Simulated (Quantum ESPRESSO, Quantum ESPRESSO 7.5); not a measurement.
**2H-MoSe2, 1 layer: cutoff convergence**

Which setting serves for 2H-MoSe2, 1 layer? The runs below step through one kind of setting.

Calculated with Quantum ESPRESSO 7.5; plane-wave DFT, PBE, GBRV ultrasoft pseudopotentials.

## Step 1: Starting point

The cell holds 3 atoms: 2 Se and 1 Mo. Cell: a = 3.320 Å, b = 3.320 Å, c = 20.531 Å, α = 90.0°, β = 90.0°, γ = 120.0°. It derives from MoSe2. Vacuum lies along c.

## Step 2: SCF with pw.x: ecutwfc 60 Ry, ecutrho 300 Ry

The first run is the reference of the series.

c0.in reads:

```
&control
  prefix = 'c0'
  outdir = './out'
  pseudo_dir = './pseudo'
  calculation = 'scf'
  tprnfor = .true.
/
&system
  ibrav = 0
  nat = 3
  ntyp = 2
  ecutwfc = 60
  ecutrho = 300
  occupations = 'smearing'
  smearing = 'fd'
  degauss = 0.004
  assume_isolated = 'esm'
  esm_bc = 'bc1'
/
&electrons
  conv_thr = 1e-07
  mixing_beta = 0.4
  electron_maxstep = 120
  mixing_mode = 'local-TF'
/
ATOMIC_SPECIES
  Se  78.9710  se_pbe_v1.uspp.F.UPF
  Mo  95.9500  mo_pbe_v1.uspp.F.UPF
CELL_PARAMETERS angstrom
  3.32000000000000 0.00000000000000 0.00000000000000
  -1.66000000000000 2.87520434056434 0.00000000000000
  0.00000000000000 0.00000000000000 20.53106367355032
ATOMIC_POSITIONS crystal
  Se  0.333333333333 0.666666666667 -0.085993198640
  Mo  0.000000000000 0.000000000000 0.000000000000
  Se  0.333333333333 0.666666666667 0.085993198640
K_POINTS automatic
  12 12 1 0 0 0
```

Launch:

```console
OMP_NUM_THREADS=1 mpirun -n 4 pw.x -nk 4 -in c0.in > c0.out
```

Output:

```text
Program PWSCF v.7.5 starts
[citation notice left out]

     Parallel version (MPI & OpenMP), running on       4 processor cores
     Number of MPI processes:                 4
     Threads/MPI process:                     1

     MPI processes distributed on     1 nodes
[...]
Current dimensions of program PWSCF are:
     Max number of different atomic species (ntypx) = 10
     Max number of k-points (npk) =  40000
     Max angular momentum in pseudopotentials (lmaxx) =  4
     Message from routine setup:
     using ibrav=0 with symmetry is DISCOURAGED, use correct ibrav instead

     K-points division:     npool     =       4
     Subspace diagonalization in iterative solution of the eigenvalue problem:
     a serial algorithm will be used

     G-vector sticks info
     --------------------
     sticks:   dense  smooth     PW     G-vecs:    dense   smooth      PW
     Sum         817     649    199               116109    83111   13405

     Using Slab Decomposition

     bravais-lattice index     =            0
     lattice parameter (alat)  =       6.2739  a.u.
     unit-cell volume          =    1322.5584 (a.u.)^3
     number of atoms/cell      =            3
     number of atomic types    =            2
     number of electrons       =        26.00
     number of Kohn-Sham states=           17
     kinetic-energy cutoff     =      60.0000  Ry
     charge density cutoff     =     300.0000  Ry
     scf convergence threshold =      1.0E-07
     mixing beta               =       0.4000
     number of iterations used =            8  local-TF  mixing
     Exchange-correlation= SLA  PW   PBE  PBE
                           (   1   4   3   4   0   0   0)

     Effective Screening Medium Method
     =================================
     Boundary Conditions: Vacuum-Slab-Vacuum
     total charge in unit cell        =   0.0000
     grid points for fit at edges     =        4

     celldm(1)=   6.273891  celldm(2)=   0.000000  celldm(3)=   0.000000
     celldm(4)=   0.000000  celldm(5)=   0.000000  celldm(6)=   0.000000

     crystal axes: (cart. coord. in units of alat)
               a(1) = (   1.000000   0.000000   0.000000 )
               a(2) = (  -0.500000   0.866025   0.000000 )
               a(3) = (   0.000000   0.000000   6.184055 )

     reciprocal axes: (cart. coord. in units 2 pi/alat)
               b(1) = (  1.000000  0.577350 -0.000000 )
               b(2) = (  0.000000  1.154701  0.000000 )
               b(3) = (  0.000000 -0.000000  0.161706 )

     PseudoPot. # 1 for Se read from file:
     ./pseudo/se_pbe_v1.uspp.F.UPF
     Pseudo is Ultrasoft + core correction, Zval =  6.0
     Generated by new atomic code, or converted to UPF format
     Using radial grid of  877 points,  6 beta functions with:
                l(1) =   0
                l(2) =   0
                l(3) =   1
                l(4) =   1
                l(5) =   2
                l(6) =   2
     Q(r) pseudized with  8 coefficients,  rinner =    1.300   1.300   1.300
                                                       1.300   1.300

     PseudoPot. # 2 for Mo read from file:
     ./pseudo/mo_pbe_v1.uspp.F.UPF
     Pseudo is Ultrasoft + core correction, Zval = 14.0
     Generated by new atomic code, or converted to UPF format
     Using radial grid of  889 points,  6 beta functions with:
                l(1) =   0
                l(2) =   0
                l(3) =   1
                l(4) =   1
                l(5) =   2
                l(6) =   2
     Q(r) pseudized with  6 coefficients,  rinner =    1.000   1.000   1.000
                                                       1.000   1.000

     atomic species   valence    mass     pseudopotential
     Se                6.00    78.97100     Se( 1.00)
     Mo               14.00    95.95000     Mo( 1.00)

     12 Sym. Ops. (no inversion) found

   Cartesian axes

     site n.     atom                  positions (alat units)
         1        Se     tau(   1) = (  -0.0000000   0.5773503  -0.5317867  )
         2        Mo     tau(   2) = (   0.0000000   0.0000000   0.0000000  )
         3        Se     tau(   3) = (  -0.0000000   0.5773503   0.5317867  )

     number of k points=    19  Fermi-Dirac smearing, width (Ry)=  0.0040
                       cart. coord. in units 2pi/alat
        k(    1) = (   0.0000000   0.0000000   0.0000000), wk =   0.0138889
        k(    2) = (   0.0000000   0.0962250   0.0000000), wk =   0.0833333
        k(    3) = (   0.0000000   0.1924501   0.0000000), wk =   0.0833333
        k(    4) = (   0.0000000   0.2886751   0.0000000), wk =   0.0833333
        k(    5) = (   0.0000000   0.3849002   0.0000000), wk =   0.0833333
        k(    6) = (   0.0000000   0.4811252   0.0000000), wk =   0.0833333
        k(    7) = (   0.0000000  -0.5773503   0.0000000), wk =   0.0416667
        k(    8) = (   0.0833333   0.1443376   0.0000000), wk =   0.0833333
        k(    9) = (   0.0833333   0.2405626   0.0000000), wk =   0.1666667
        k(   10) = (   0.0833333   0.3367877   0.0000000), wk =   0.1666667
[...]
k(   19) = (   0.3333333   0.5773503   0.0000000), wk =   0.0277778

     Dense  grid:   116109 G-vectors     FFT dimensions: (  36,  36, 216)

     Smooth grid:    83111 G-vectors     FFT dimensions: (  32,  32, 192)

     Estimated max dynamical RAM per process >     183.33 MB

     Estimated total dynamical RAM >     648.28 MB

     Initial potential from superposition of free atoms

     starting charge      25.9988, renormalised to      26.0000

     negative rho (up, down):  8.293E-04 0.000E+00
     Starting wfcs are   21 randomized atomic wfcs

     total cpu time spent up to now is        1.2 secs

     per-process dynamical memory:    86.4 Mb

     Self-consistent Calculation

     iteration #  1     ecut=    60.00 Ry     beta= 0.40
     Davidson diagonalization with overlap
     ethr =  1.00E-02,  avg # of iterations =  1.3

     Threshold (ethr) on eigenvalues was too large:
     Diagonalizing with lowered threshold

     Davidson diagonalization with overlap
     ethr =  3.83E-04,  avg # of iterations =  6.6

     negative rho (up, down):  1.658E-04 0.000E+00

     total cpu time spent up to now is        4.8 secs

     total energy              =    -226.69398121 Ry
     estimated scf accuracy    <       0.17695015 Ry

     iteration #  2     ecut=    60.00 Ry     beta= 0.40
[...]
negative rho (up, down):  7.979E-06 0.000E+00

[...]
total energy              =    -226.68124287 Ry
     estimated scf accuracy    <       0.08205569 Ry

     iteration #  3     ecut=    60.00 Ry     beta= 0.40
[...]
negative rho (up, down):  1.034E-06 0.000E+00

[...]
total energy              =    -226.67462823 Ry
     estimated scf accuracy    <       0.02437336 Ry

     iteration #  4     ecut=    60.00 Ry     beta= 0.40
[...]
negative rho (up, down):  6.294E-07 0.000E+00

[...]
total energy              =    -226.68313066 Ry
     estimated scf accuracy    <       0.00556789 Ry

     iteration #  5     ecut=    60.00 Ry     beta= 0.40
[...]
negative rho (up, down):  1.455E-06 0.000E+00

[...]
total energy              =    -226.68436523 Ry
     estimated scf accuracy    <       0.00463882 Ry

     iteration #  6     ecut=    60.00 Ry     beta= 0.40
[...]
negative rho (up, down):  3.154E-07 0.000E+00

[...]
total energy              =    -226.68524465 Ry
     estimated scf accuracy    <       0.00126358 Ry

     iteration #  7     ecut=    60.00 Ry     beta= 0.40
[...]
negative rho (up, down):  4.965E-05 0.000E+00

[...]
total energy              =    -226.68601577 Ry
     estimated scf accuracy    <       0.00123981 Ry

     iteration #  8     ecut=    60.00 Ry     beta= 0.40
[...]
negative rho (up, down):  3.432E-03 0.000E+00

[...]
total energy              =    -226.68625839 Ry
     estimated scf accuracy    <       0.00102212 Ry

     iteration #  9     ecut=    60.00 Ry     beta= 0.40
[...]
negative rho (up, down):  3.488E-03 0.000E+00

[...]
total energy              =    -226.68585060 Ry
     estimated scf accuracy    <       0.00084201 Ry

     iteration # 10     ecut=    60.00 Ry     beta= 0.40
[...]
negative rho (up, down):  1.858E-03 0.000E+00

[...]
total energy              =    -226.68552918 Ry
     estimated scf accuracy    <       0.00023217 Ry

     iteration # 11     ecut=    60.00 Ry     beta= 0.40
[...]
negative rho (up, down):  1.233E-03 0.000E+00

[...]
total energy              =    -226.68554466 Ry
     estimated scf accuracy    <       0.00000956 Ry

     iteration # 12     ecut=    60.00 Ry     beta= 0.40
[...]
negative rho (up, down):  6.944E-04 0.000E+00

[...]
total energy              =    -226.68544587 Ry
     estimated scf accuracy    <       0.00001221 Ry

     iteration # 13     ecut=    60.00 Ry     beta= 0.40
[...]
negative rho (up, down):  8.169E-04 0.000E+00

[...]
total energy              =    -226.68543979 Ry
     estimated scf accuracy    <       0.00000095 Ry

     iteration # 14     ecut=    60.00 Ry     beta= 0.40
[...]
negative rho (up, down):  8.208E-04 0.000E+00

[...]
total energy              =    -226.68543064 Ry
     estimated scf accuracy    <       0.00000079 Ry

     iteration # 15     ecut=    60.00 Ry     beta= 0.40
[...]
negative rho (up, down):  8.133E-04 0.000E+00

[...]
total energy              =    -226.68542538 Ry
     estimated scf accuracy    <       0.00000022 Ry

     iteration # 16     ecut=    60.00 Ry     beta= 0.40
[...]
negative rho (up, down):  8.208E-04 0.000E+00

[...]
End of self-consistent calculation

          k = 0.0000 0.0000 0.0000 ( 10433 PWs)   bands (ev):

   -66.1547 -40.2721 -40.0895 -40.0895 -19.1666 -18.4056 -10.4059  -7.2846
    -6.9373  -6.9373  -6.0639  -6.0639  -5.7394  -2.4935  -2.4935  -2.4105
    -2.4105

          k = 0.0000 0.0962 0.0000 ( 10423 PWs)   bands (ev):

   -66.1533 -40.2692 -40.1047 -40.0931 -19.0768 -18.3490 -10.2877  -7.4425
    -7.1890  -6.8479  -6.2139  -6.0693  -5.7459  -2.8357  -2.7771  -2.5394
    -2.3766

          k = 0.0000 0.1925 0.0000 ( 10395 PWs)   bands (ev):

   -66.1496 -40.2611 -40.1461 -40.1028 -18.8192 -18.1868  -9.9661  -7.8328
    -7.8321  -6.6007  -6.5710  -6.2900  -5.8308  -3.4553  -3.0670  -2.8409
    -2.1223

          k = 0.0000 0.2887 0.0000 ( 10357 PWs)   bands (ev):

   -66.1446 -40.2501 -40.2021 -40.1160 -18.4319 -17.9447  -9.5885  -8.6170
    -8.4041  -6.9764  -6.7330  -6.2620  -6.0611  -3.6863  -3.1473  -2.9029
    -1.8820

          k = 0.0000 0.3849 0.0000 ( 10388 PWs)   bands (ev):

   -66.1395 -40.2576 -40.2390 -40.1292 -17.9887 -17.6726  -9.7838  -9.0884
    -8.9074  -7.3210  -7.0736  -6.2007  -5.9422  -3.5268  -3.3218  -2.4958
    -1.7253

          k = 0.0000 0.4811 0.0000 ( 10382 PWs)   bands (ev):

   -66.1358 -40.2979 -40.2310 -40.1388 -17.6126 -17.4482 -10.3781  -9.6474
    -8.8211  -7.5463  -7.2407  -6.0645  -5.7443  -3.3378  -3.2133  -2.1308
    -1.6483

[...]
the Fermi energy is    -4.5600 ev

!    total energy              =    -226.68542789 Ry
     estimated scf accuracy    <       0.00000002 Ry
     smearing contrib. (-TS)   =      -0.00000006 Ry
     internal energy E=F+TS    =    -226.68542783 Ry

     The total energy is F=E-TS. E is the sum of the following terms:
     one-electron contribution =     667.63448278 Ry
     hartree contribution      =    -337.33033306 Ry
     xc contribution           =     -78.65619810 Ry
     ewald contribution        =    -478.33337946 Ry

     convergence has been achieved in  16 iterations

     negative rho (up, down):  8.208E-04 0.000E+00

     Forces acting on atoms (cartesian axes, Ry/au):

     atom    1 type  1   force =     0.00000000   -0.00000000    0.05323183
     atom    2 type  2   force =     0.00000000    0.00000000    0.00000000
     atom    3 type  1   force =     0.00000000   -0.00000000   -0.05323183

     Total force =     0.075281     Total SCF correction =     0.000114

[...]
=------------------------------------------------------------------------------=
   JOB DONE.
=------------------------------------------------------------------------------=
[...]
```

Elapsed: 42 s, on 4 MPI ranks of Arm Neoverse V2, shared host; peak memory 0.81 GiB.

Read from the output:

- free energy: -3084.2124 eV
- Fermi energy: -4.56 eV
- valence top, on the run's zero: -5.178 eV
- conduction bottom, on the run's zero: -3.884 eV
- gap by band count: 1.294 eV
- vacuum line at the lower end of the cell, over the valence top: 5.178 eV
- vacuum line at the upper end of the cell, over the valence top: 5.178 eV

Electrostatic potential energy of an electron; zero at the highest filled level of the SCF mesh. Potential energy, planar mean against z:

| z (Å) | potential energy, planar mean (eV) |
| --- | --- |
| -10 | 5.18 |
| -9 | 5.18 |
| -8 | 5.18 |
| -7 | 5.18 |
| -6 | 5.18 |
| -5 | 5.17 |
| -4 | 5.11 |
| -3 | 3.85 |
| -2 | -13.2 |
| -1 | -3.72 |
| 0 | -24.5 |
| 1 | -3.72 |
| 2 | -13.2 |
| 3 | 3.85 |
| 4 | 5.11 |
| 5 | 5.17 |
| 6 | 5.18 |
| 7 | 5.18 |
| 8 | 5.18 |
| 9 | 5.18 |
| 10 | 5.18 |

The program's own clock; routines nest. Time by routine:

| routine | wall time (s) | calls |
| --- | --- | --- |
| PWSCF | 41.45 | 1 |
| electrons | 39.77 | 1 |
| c_bands | 21.97 | 17 |
| cegterg | 18.81 | 85 |
| h_psi | 14.13 | 502 |
| fftw | 11.76 | 11521 |
| vloc_psi | 11.66 | 502 |
| mix_rho | 8.06 | 17 |
| sum_band | 5.29 | 17 |
| ffts | 4.99 | 1879 |
| newd | 2.91 | 17 |
| v_of_rho | 1.65 | 17 |
| calbec | 1.56 | 607 |
| add_vuspsi | 1.23 | 502 |

The vacuum levels are read from the outermost 0.7 Å of the cell on either side.

The run needed 16 iterations to bring the estimated error under 1e-07 Ry; the largest force on any atom, held or free, is 1.37 eV/Å.

Inside the slab this potential holds the local part of the pseudopotentials, which can be repulsive at the nuclei; only its value in the vacuum has a meaning of its own.

## Step 3: Ground state: ecutwfc 50 Ry, ecutrho 250 Ry

c1.in, as its differences from the input of step 2:

```diff
@@ -1,3 +1,3 @@
 &control
-  prefix = 'c0'
+  prefix = 'c1'
   outdir = './out'
@@ -11,4 +11,4 @@
   ntyp = 2
-  ecutwfc = 60
-  ecutrho = 300
+  ecutwfc = 50
+  ecutrho = 250
   occupations = 'smearing'
```

Launch:

```console
OMP_NUM_THREADS=1 mpirun -n 4 pw.x -nk 4 -in c1.in > c1.out
```

Output:

```text
[banner, memory and clock lines left out]
Program PWSCF v.7.5 starts
[...]
Message from routine setup:
[...]
number of electrons       =        26.00
     number of Kohn-Sham states=           17
     kinetic-energy cutoff     =      50.0000  Ry
     charge density cutoff     =     250.0000  Ry
[...]
number of k points=    19  Fermi-Dirac smearing, width (Ry)=  0.0040
[...]
Dense  grid:    88311 G-vectors     FFT dimensions: (  32,  32, 200)
[...]
negative rho (up, down):  2.581E-03 0.000E+00
     Starting wfcs are   21 randomized atomic wfcs
[...]
negative rho (up, down):  1.376E-03 0.000E+00
[...]
estimated scf accuracy    <       0.18105038 Ry
[...]
negative rho (up, down):  3.424E-04 0.000E+00
[...]
estimated scf accuracy    <       0.08526417 Ry
[...]
negative rho (up, down):  4.821E-05 0.000E+00
[...]
estimated scf accuracy    <       0.02494137 Ry
[...]
negative rho (up, down):  5.090E-05 0.000E+00
[...]
estimated scf accuracy    <       0.00580378 Ry
[...]
negative rho (up, down):  1.381E-05 0.000E+00
[...]
estimated scf accuracy    <       0.00465288 Ry
[...]
negative rho (up, down):  1.232E-05 0.000E+00
[...]
estimated scf accuracy    <       0.00142088 Ry
[...]
negative rho (up, down):  5.206E-04 0.000E+00
[...]
estimated scf accuracy    <       0.00121062 Ry
[...]
negative rho (up, down):  4.222E-03 0.000E+00
[...]
estimated scf accuracy    <       0.00070197 Ry
[...]
negative rho (up, down):  4.061E-03 0.000E+00
[...]
estimated scf accuracy    <       0.00048103 Ry
[...]
negative rho (up, down):  3.312E-03 0.000E+00
[...]
estimated scf accuracy    <       0.00020123 Ry
[...]
negative rho (up, down):  2.743E-03 0.000E+00
[...]
estimated scf accuracy    <       0.00003862 Ry
[...]
negative rho (up, down):  2.575E-03 0.000E+00
[...]
estimated scf accuracy    <       0.00000905 Ry
[...]
negative rho (up, down):  2.640E-03 0.000E+00
[...]
estimated scf accuracy    <       0.00000783 Ry
[...]
negative rho (up, down):  2.679E-03 0.000E+00
[...]
estimated scf accuracy    <       0.00000220 Ry
[...]
negative rho (up, down):  2.651E-03 0.000E+00
[...]
estimated scf accuracy    <       0.00000279 Ry
[...]
negative rho (up, down):  2.656E-03 0.000E+00
[...]
estimated scf accuracy    <       0.00000033 Ry
[...]
negative rho (up, down):  2.654E-03 0.000E+00
[...]
the Fermi energy is    -4.5631 ev
!    total energy              =    -226.68527477 Ry
     estimated scf accuracy    <          6.5E-09 Ry
     smearing contrib. (-TS)   =      -0.00000006 Ry
     internal energy E=F+TS    =    -226.68527471 Ry
[...]
one-electron contribution =     667.64109231 Ry
     hartree contribution      =    -337.33692892 Ry
     xc contribution           =     -78.65605865 Ry
     ewald contribution        =    -478.33337946 Ry
     convergence has been achieved in  17 iterations
     negative rho (up, down):  2.654E-03 0.000E+00
[...]
Total force =     0.075274     Total SCF correction =     0.000002
[...]
```

Elapsed: 35 s, on 4 MPI ranks; peak memory 0.66 GiB.

This step gave:

```
free energy                                                    : -3084.2103 eV
Fermi energy                                                   : -4.563 eV
valence top, on the run's zero                                 : -5.181 eV
conduction bottom, on the run's zero                           : -3.887 eV
gap by band count                                              : 1.293 eV
vacuum line at the lower end of the cell, over the valence top : 5.181 eV
vacuum line at the upper end of the cell, over the valence top : 5.181 eV
```

The program's own clock; routines nest. Time by routine:

| routine | wall time (s) | calls |
| --- | --- | --- |
| PWSCF | 34.69 | 1 |
| electrons | 33.25 | 1 |
| c_bands | 19.01 | 18 |
| cegterg | 16.3 | 90 |
| h_psi | 12.92 | 501 |
| fftw | 11.54 | 11570 |
| vloc_psi | 11.06 | 501 |
| mix_rho | 5.96 | 18 |
| sum_band | 4.67 | 18 |
| ffts | 3.44 | 2004 |
| newd | 2.35 | 18 |
| v_of_rho | 1.33 | 18 |
| calbec | 1.18 | 611 |
| init_run | 0.95 | 1 |

Counted from each run's own zero (the valence top), the vacuum level differs from the first run's by +3 meV.

(Part 1 of 3 ends here.)

[Logs are printed without paths, hosts, clocks, repeated set-up lines and the standing remarks that a program may print on its own settings, such as how far it seeks lower states.]

[Hosts, paths, dates, database ids (printed as entryN), source tags and the programs' standing remarks are cut or masked in the printed files.]

[Maps of the electrostatic potential energy from the unnamed code leave out the sawtooth potential of an applied field or a dipole correction, so their vacuum need not be flat; planar profiles and work functions include it.]
